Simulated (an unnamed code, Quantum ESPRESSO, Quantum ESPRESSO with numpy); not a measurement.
## Quantum ESPRESSO and the unnamed code on the carriers of TiO2 (invented, CdI2 type)

Wanted: the same band-edge quantities of TiO2 (invented, CdI2 type) from two programs at one cell.

Main program and level: Quantum ESPRESSO 7.5 and the unnamed code; DFT PBE, scalar-relativistic, plane waves, GBRV ultrasoft pseudopotentials, in the first sound run; inputs show where later runs differ.

This is a report of a sequence of runs, with most program output left out.

## Step 1: Starting point

Symmetry: P-3m1, No. 164, trigonal system. The conventional cell has a = 2.991 Å, b = 2.991 Å, c = 5.497 Å, α = 90.00°, β = 90.00°, γ = 120.00°. Nearest to Ti lie 6 O at 1.98 Å. O has 3 Ti at 1.98 Å nearest. Farther neighbours and most contacts between anions are not listed.

## Step 2: Ground state, Quantum ESPRESSO

The self-consistent density of the unstrained cell, on which its band runs build.

The input, scf.in:

```
&CONTROL
  calculation = 'scf'
  prefix      = 'x'
  outdir      = './tmp'
  pseudo_dir  = './pseudo'
  tprnfor     = .true.
  tstress     = .true.
/
&SYSTEM
  ibrav       = 0
  nat         = 3
  ntyp        = 2
  ecutwfc     = 45.0
  ecutrho     = 270.0
  occupations = 'fixed'
  nbnd        = 14
/
&ELECTRONS
  conv_thr         = 1.0d-12
  mixing_beta      = 0.7
  electron_maxstep = 100
/
ATOMIC_SPECIES
 Ti     47.8670  Ti.upf
 O      15.9990  O.upf
CELL_PARAMETERS angstrom
     2.990746813    0.000000000    0.000000000
    -1.495373407    2.590062717    0.000000000
     0.000000000    0.000000000    5.496738145
ATOMIC_POSITIONS crystal
 Ti     0.000000000   0.000000000   0.000000000
 O      0.333333333   0.666666667   0.175730090
 O      0.666666667   0.333333333   0.824269910
K_POINTS automatic
 9 9 6 0 0 0
```

The run is started by

```
$ OMP_NUM_THREADS=1 mpirun -n 4 pw.x -nk 4 -in scf.in > scf.out
```

Hardware: 4 MPI ranks of Intel Xeon Platinum 8488C (Sapphire Rapids), shared host.

Numbers from this step:

```
free energy                  : -2506.1854 eV
energy per atom              : -835.3951 eV
volume per atom              : 14.19 Å³
pressure                     : -0.06600 GPa
gap on the ground-state mesh : 2.681 eV
```

At this level the gap is 2.68 eV on the k-mesh of the self-consistent run, which can miss the band edges.

## Step 3: Bands over the whole zone, Quantum ESPRESSO

Transport needs the bands over the whole zone. They are solved at fixed density on 18×18×8 points, with empty bands.

nscf.in, as its differences from scf.in of step 2:

```diff
@@ -1,3 +1,4 @@
 &CONTROL
-  calculation = 'scf'
+  verbosity = 'high'
+  calculation = 'nscf'
   prefix      = 'x'
@@ -5,6 +6,5 @@
   pseudo_dir  = './pseudo'
-  tprnfor     = .true.
-  tstress     = .true.
 /
 &SYSTEM
+  nbnd = 21
   ibrav       = 0
@@ -15,5 +15,6 @@
   occupations = 'fixed'
-  nbnd        = 14
 /
 &ELECTRONS
+  diago_full_acc = .true.
+  diago_thr_init = 1.0d-9
   conv_thr         = 1.0d-12
@@ -34,2 +35,2 @@
 K_POINTS automatic
- 9 9 6 0 0 0
+ 18 18 8 0 0 0
```

The run is started by

```
$ OMP_NUM_THREADS=1 mpirun -n 4 pw.x -nk 4 -in nscf.in > nscf.out
```

Numbers from this step:

| Quantity | Value |
| --- | --- |
| gap on the band mesh | 2.644 eV |

## Step 4: Effective masses, Quantum ESPRESSO

The curvature is taken from levels at small steps around each extremum, in 13 directions and at two step lengths.

bands.in, as its differences from nscf.in of step 3:

```diff
@@ -2,3 +2,3 @@
   verbosity = 'high'
-  calculation = 'nscf'
+  calculation = 'bands'
   prefix      = 'x'
@@ -34,3 +34,12 @@
  O      0.666666667   0.333333333   0.824269910
-K_POINTS automatic
- 18 18 8 0 0 0
+K_POINTS crystal
+ 265
+   0.000000000  0.000000000 -0.500000000 1
+   0.019039686 -0.009519843 -0.500000000 1
+   0.000000000  0.016488851 -0.500000000 1
+   0.000000000  0.000000000 -0.465006678 1
+   0.013463091  0.004927833 -0.500000000 1
+   0.013463091 -0.018390924 -0.500000000 1
+   0.013463091 -0.006731545 -0.475255985 1
+   0.013463091 -0.006731545 -0.524744015 1
+      [... 257 more points cut here ...]
```

The run is started by

```
$ OMP_NUM_THREADS=1 mpirun -n 4 pw.x -nk 4 -in bands.in > bands.out
```

Numbers from this step:

```yaml
gap: 2.639 eV
least_direct_gap_at_the_extrema: 2.888 eV
```

Principal masses from central differences at 0.008 and 0.03 1/Å; none where several bands meet, where no mass tensor could be fitted or where the gap at the point is too small for a parabola; 0.04 and 0.08 1/Å away from Γ, extrapolated to zero step, since the plane-wave count jumps with k. Band extrema:

```
      band     point      k1      k2   k3  valleys in the zone  degeneracy  E - E_VBM (eV)  direct gap there (eV)  m1 (m_e)  m2 (m_e)  m3 (m_e)  DOS mass of one valley (m_e)  conductivity mass (m_e)  non-parabolicity (1/eV)
conduction         A       0       0  0.5                    1           2           2.639                  2.892         -         -         -                             -                        -                        -
conduction         K  0.3333  0.3333    0                    2           1           2.828                  3.937      1.78      1.79      13.9                          3.54                     2.52                        -
conduction         L       0    -0.5  0.5                    3           1           2.876                  3.509      1.79      2.17      28.4                           4.8                     2.84                        -
   valence  Γ-K 0.41  0.1379  0.1379    0                    6           1               0                  3.259       1.1      3.22      4.79                          2.57                      2.1                        -
   valence         Γ       0       0    0                    1           2         -0.2476                  2.888         -         -         -                             -                        -                        -
```

Cartesian directions of the cell. Directional masses, by row:

```
      band     point  branch from the edge  offset from the edge (eV)  m along 100 (m_e)  m along 010 (m_e)  m along 001 (m_e)  m along 110 (m_e)  m along 101 (m_e)  m along 011 (m_e)  m along 111 (m_e)
conduction         A                     1                          0               1.36               1.36                  -               1.36               2.72               2.74               2.03
conduction         A                     2                          0              0.854              0.854                  -              0.854                1.7               1.69               1.28
conduction         K                     1                          0               1.78               1.79                 14               1.78               3.16               3.16               2.52
conduction         L                     1                          0               2.17               1.79               27.8               1.96               4.03               3.53               2.92
   valence  Γ-K 0.41                     1                          0               2.35               1.34               3.93               1.16               2.61                2.1               1.49
   valence         Γ                     1                          0              0.926              0.924                  -              0.926               1.83               1.87               1.37
   valence         Γ                     2                          0              0.408              0.408                  -              0.408              0.817               0.81              0.617
```

The refined gap is 2.639 eV, 42 meV under the value on the ground-state mesh, which misses an extremum.

## Step 5: Transport from the interpolated bands, Quantum ESPRESSO

Boltzmann transport with one relaxation time: doping only moves the chemical potential, and τ drops out of the Seebeck and Hall coefficients.

This step: DFT PBE, scalar-relativistic, plane waves, GBRV ultrasoft pseudopotentials (Quantum ESPRESSO with numpy post-processing).

This step gave:

| Quantity | Value |
| --- | --- |
| hole density-of-states mass at 300 K | 9.75 m_e, all valleys |
| electron density-of-states mass at 300 K | 6.7 m_e, all valleys; rough where light |
| gap used | 2.639 eV |

Mean of the diagonal. The Seebeck coefficient by n-type doping:

```
n-type doping (cm^-3)  300 K (μV/K)  600 K (μV/K)  900 K (μV/K)
               1.0e17          -908         -1018         -1067
               1.0e18          -710          -819          -869
               3.0e18          -616          -725          -774
               1.0e19          -512          -621          -670
               3.0e19          -418          -526          -576
               1.0e20          -316          -423          -472
               3.0e20          -227          -330          -379
               1.0e21          -140          -232          -278
```

Mean of the diagonal. Seebeck coefficient against p-type doping:

```
p-type doping (cm^-3)  300 K (μV/K)  600 K (μV/K)  900 K (μV/K)
               1.0e17           979          1046          1076
               1.0e18           781           848           877
               3.0e18           686           753           782
               1.0e19           582           650           679
               3.0e19           488           555           584
               1.0e20           385           451           480
               3.0e20           292           357           386
               1.0e21           194           254           281
```

Settings: bands on 18×18×8 points, 1506 star functions (5 a point), sums on 96×96×48; no shift of the gap.

## Step 6: Deformation potentials, Quantum ESPRESSO

Levels of different cells share no zero. Differences between bands need none; single edges are taken against the potential at the nuclei and a deep semicore band.

Numbers from this step:

```yaml
modulus_for_uniform_scaling_voigt: 81.8 GPa
conduction_volume_potential: 0.487 eV, from the deepest semicore band
valence_volume_potential: 2.909 eV, from the deepest semicore band
longitudinal_constants: 296, 296, 2.2 GPa, along x, y and z of the run's Cartesian frame, ions relaxed
effective_acoustic_potentials: 1.53, 3.25 eV, electrons and holes, as the scattering model takes them: the volume part, with a shear part where a uniaxial potential or b and d were obtained; below cubic symmetry the r.m.s. over the strain directions that were run, each counted once
bulk_modulus: 2.2 GPa
volume_deformation_potential_of_the_gap: -2.422 eV, dE_gap/dlnV
```

Central differences at +-0.01; hydro per unit volume strain; mean over a degenerate set; potential at the nuclei: smooth potential under a Gaussian of 0.2 Å, mean over atoms; neither reference gives absolute potentials. Deformation, by row:

```
strain        band     point  kx (Å⁻¹)  ky (Å⁻¹)  kz (Å⁻¹)  dE/d(strain), from the electrostatic potential at the nuclei (eV)  the same from the deepest semicore band (eV)  lowest branch less the mean (eV)  highest branch less the mean (eV)
 hydro  conduction         A         0         0    -0.572                                                             -1.018                                         0.487                                 0                                  0
 hydro  conduction         K    -1.401         0         0                                                             -2.608                                        -1.103                                 -                                  -
 hydro  conduction         L     -1.05     0.606    -0.572                                                              0.683                                         2.188                                 -                                  -
 hydro     valence  Γ-K 0.41     -0.58         0         0                                                              1.404                                         2.909                                 -                                  -
    xx  conduction         A         0         0    -0.572                                                             -1.525                                         0.728                            -2.045                              2.045
    xx  conduction         K    -1.401         0         0                                                             -3.997                                        -1.744                                 -                                  -
    xx  conduction         L     -1.05     0.606    -0.572                                                              1.298                                          3.55                                 -                                  -
    xx  conduction         L         0    -1.213    -0.572                                                              0.479                                         2.732                                 -                                  -
    xx     valence  Γ-K 0.41     -0.58         0         0                                                              2.203                                         4.456                                 -                                  -
    xx     valence  Γ-K 0.41     -0.29    -0.502         0                                                              2.387                                         4.639                                 -                                  -
    zz  conduction         A         0         0    -0.572                                                               0.02                                          0.02                                 0                                  0
    zz  conduction         K    -1.401         0         0                                                              0.176                                         0.176                                 -                                  -
    zz  conduction         L     -1.05     0.606    -0.572                                                              0.033                                         0.034                                 -                                  -
    zz     valence  Γ-K 0.41     -0.58         0         0                                                             -0.433                                        -0.433                                 -                                  -
```

One per cent more volume, by uniform scaling, moves the gap of 2.64 eV by -24 meV.

## Step 7: Zone-centre phonons and dielectric response, Quantum ESPRESSO

Polar scattering is set by the two dielectric constants and the longitudinal optical modes, which linear response at the zone centre gives.

This step: DFT PBE, scalar-relativistic, plane waves, GBRV ultrasoft pseudopotentials (Quantum ESPRESSO 7.5).

The input, ph.in:

```
phonons
&INPUTPH
  prefix = 'x'
  outdir = './tmp'
  fildyn = 'g.dyn'
  tr2_ph = 1.0d-16
  epsil  = .true.
/
0.000000000 0.000000000 0.000000000
```

scf.in is that of step 2.

The run is started by

```
$ OMP_NUM_THREADS=1 mpirun -n 4 ph.x -nk 4 -in ph.in > ph.out
```

ε∞:

```
6.19 0.00 0.00
0.00 6.19 0.00
0.00 0.00 2.22
```

Born charge (rows field, columns displacement), before the sum rule (e), principal values of the symmetric part by kind of site:

```
atom  atoms with these values    low  middle   high   mean
 Ti1                        1   1.54    7.04   7.04   5.21
  O2                        2  -3.52   -3.52  -0.77  -2.61
```

In full for Ti1:

```
7.04 0.00 0.00
0.00 7.04 0.00
0.00 0.00 1.54
```

Normalised displacements of the dynamical-matrix file; no sum rule. The modes at Γ (shares of kinetic energy by element, %):

```
mode  frequency (cm⁻¹)     symmetry  Ti %  O %
   1               1.0   E_u L_3' I    60   40
   2               1.0   E_u L_3' I    60   40
   3               8.7  A_2u L_2' I    60   40
   4             114.7   E_u L_3' I    40   60
   5             114.7   E_u L_3' I    40   60
   6             480.1    E_g L_3 R     0  100
   7             480.1    E_g L_3 R     0  100
   8             563.6  A_2u L_2' I    40   60
   9             577.2   A_1g L_1 R     0  100
```

Displacements in mode 5 (114.7 cm⁻¹), the largest set to 1:
```
Ti1  0.67  0.23  0.00
O2  -1.00 -0.34  0.00
O3  -1.00 -0.34  0.00
```

Displacements in mode 9 (577.2 cm⁻¹), the largest set to 1:
```
Ti1  0.00  0.00  0.00
O2   0.00  0.00 -1.00
O3   0.00  0.00  1.00
```

The three lowest modes stand at up to 9 cm⁻¹ in size, where pure translations would give zero.

## Step 8: Modes, infrared intensities and the static constant, Quantum ESPRESSO

The dynamical matrix is diagonalised with the sum rule, and the modes' dipoles give the ionic part of the static constant.

The input, dynmat.in:

```
&INPUT
  fildyn = 'g.dyn'
  asr    = 'simple'
  fileig = 'dynmat.eig'
  lperm  = .true.
/
```

The run is started by

```
$ dynmat.x -in dynmat.in > dynmat.out
```

Unit eigenvectors of the mass-weighted matrix after the sum rule; no LO-TO term. The modes at Γ (shares of kinetic energy by element, %):

```
mode  frequency (cm⁻¹)     symmetry  Ti %  O %
   1               0.0   E_u L_3' I    60   40
   2               0.0   E_u L_3' I    60   40
   3               0.0  A_2u L_2' I    60   40
   4             114.8   E_u L_3' I    40   60
   5             114.8   E_u L_3' I    40   60
   6             480.2    E_g L_3 R     0  100
   7             480.2    E_g L_3 R     0  100
   8             563.5  A_2u L_2' I    40   60
   9             577.0   A_1g L_1 R     0  100
```

Each mode apart, no LO-TO term. Infrared lines, with heights relative to the strongest:

```
position (cm⁻¹)  lines merged        label  IR intensity, relative
            115             2   E_u L_3' I                     100
            480             2    E_g L_3 R                     0.0
            563             1  A_2u L_2' I                     2.4
            577             1   A_1g L_1 R                     0.0
```

ε₀ (ions relaxed, fixed cell):

```
233.1   0.0   0.0
  0.0 233.1   0.0
  0.0   0.0   2.7
```

The highest mode in this list at Γ, 577.0 cm⁻¹, is mostly motion of O (100 % of the kinetic energy). The strongest infrared line lies at 115 cm⁻¹ (E_u L_3' I).

## Step 9: Bands over the whole zone, the unnamed code

This step: DFT PBE, scalar-relativistic, plane waves, PAW; PAW set soft_1 (unnamed code).

The input, input.yaml:

```yaml
crystal:
  lattice:
    - [2.9907468134, 3.0e-10, 0.0]
    - [-1.4953734069, 2.5900627165, 0.0]
    - [0.0, 0.0, 5.496738145]
  atoms:
    - { symbol: Ti, position: [0.0, 0.0, 0.0] }
    - { symbol: O, position: [0.3333333333, 0.6666666667, 0.1754543007] }
    - { symbol: O, position: [0.6666666667, 0.3333333333, 0.8245456993] }
kpoints:
  mp_grid: { grid: [9, 9, 4] }
  band_path:
    path:
      - [[0.0, 0.0, 0.0], [0.5, 0.0, 0.0], [0.33333333, 0.33333333, 0.0], [0.0, 0.0, 0.0], [0.0, 0.0, 0.5], [0.5, 0.0, 0.5], [0.33333333, 0.33333333, 0.5], [0.0, 0.0, 0.5]]
      - [[0.5, 0.0, 0.5], [0.5, 0.0, 0.0]]
      - [[0.33333333, 0.33333333, 0.5], [0.33333333, 0.33333333, 0.0]]
    npoints: 8
hamiltonian:
  xc: pbe
  pseudopotentials: { kind: paw, paw: { folder: soft_1 } }
scf:
  occupations: { method: gaussian, width: 0.01 }
  n_extra_bands: 9
output:
  eigenvalues: true
  boltztrap: { nscf_kmesh: [18, 18, 8] }
checkpoint:
  read: start.run
  write: ck
  compress: false
  write_wavefunctions: false
  write_every: 100000
```

The run is started by

```
$ dft run input.yaml --threads 4 --pin off --max-ram 9216MiB --backend cpu --events-out ev --progress --plain --runs-dir out
```

It took 1.7 s on 4 threads; peak memory 0.5 GiB; 6.2 s of CPU time.

A gap read on the k-mesh alone can miss the band edges.

Numbers from this step:

- free energy: -3638.3295 eV
- energy per atom: -1212.7765 eV
- volume per atom: 14.19 Å³/atom
- gap on the ground-state mesh: 2.678 eV
- direct gap on the ground-state mesh: 2.883 eV

The electronic bands at the labelled points (eV, zero at the Fermi level of the run; v1 is the highest filled band, c1 the lowest empty one):

```
    point     v4     v3     v2     v1    c1    c2    c3    c4
        Γ  -4.99  -1.77  -1.54  -1.54  1.34  1.34  3.03  5.52
  halfway  -4.39  -3.46  -2.36  -1.35  1.75  2.19  2.75  4.64
        M  -3.87  -3.08  -2.58  -2.09  1.59  2.37  2.44  4.95
  halfway  -3.38  -3.29  -2.87  -2.15  1.64  2.44  2.54  4.93
        K  -4.16  -2.82  -2.82  -2.41  1.53  2.62  2.62  4.88
  halfway  -4.25  -3.35  -2.86  -1.35  2.03  2.19  2.63  4.80
        Γ  -4.99  -1.77  -1.54  -1.54  1.34  1.34  3.03  5.52
  halfway  -4.99  -2.00  -1.54  -1.54  1.34  1.34  3.05  5.52
        A  -4.88  -2.23  -1.55  -1.55  1.34  1.34  3.06  5.53
  halfway  -4.32  -3.32  -2.36  -1.47  1.71  2.19  2.77  4.48
        L  -3.95  -3.02  -2.57  -1.93  1.58  2.37  2.44  4.94
  halfway  -3.35  -3.33  -2.83  -2.07  1.65  2.45  2.52  4.95
        H  -4.12  -2.77  -2.77  -2.47  1.56  2.61  2.61  4.94
  halfway  -4.17  -3.19  -2.87  -1.42  2.04  2.14  2.64  4.59
        A  -4.88  -2.23  -1.55  -1.55  1.34  1.34  3.06  5.53
jump to L  -3.95  -3.02  -2.57  -1.93  1.58  2.37  2.44  4.94
  halfway  -3.91  -3.05  -2.57  -2.01  1.59  2.37  2.44  4.94
        M  -3.87  -3.08  -2.58  -2.09  1.59  2.37  2.44  4.95
jump to H  -4.12  -2.77  -2.77  -2.47  1.56  2.61  2.61  4.94
  halfway  -4.14  -2.80  -2.80  -2.44  1.55  2.61  2.61  4.91
        K  -4.16  -2.82  -2.82  -2.41  1.53  2.62  2.62  4.88
```

(Continued in part 2 of 2.)

[Launcher and loader lines and one remark on files are left out of these logs.]

[Logs are printed without paths, hosts, clocks, repeated set-up lines and the standing remarks that a program may print on its own settings, such as how far it seeks lower states.]

[Hosts, paths, dates, database ids (printed as entryN), source tags and the programs' standing remarks are cut or masked in the printed files.]
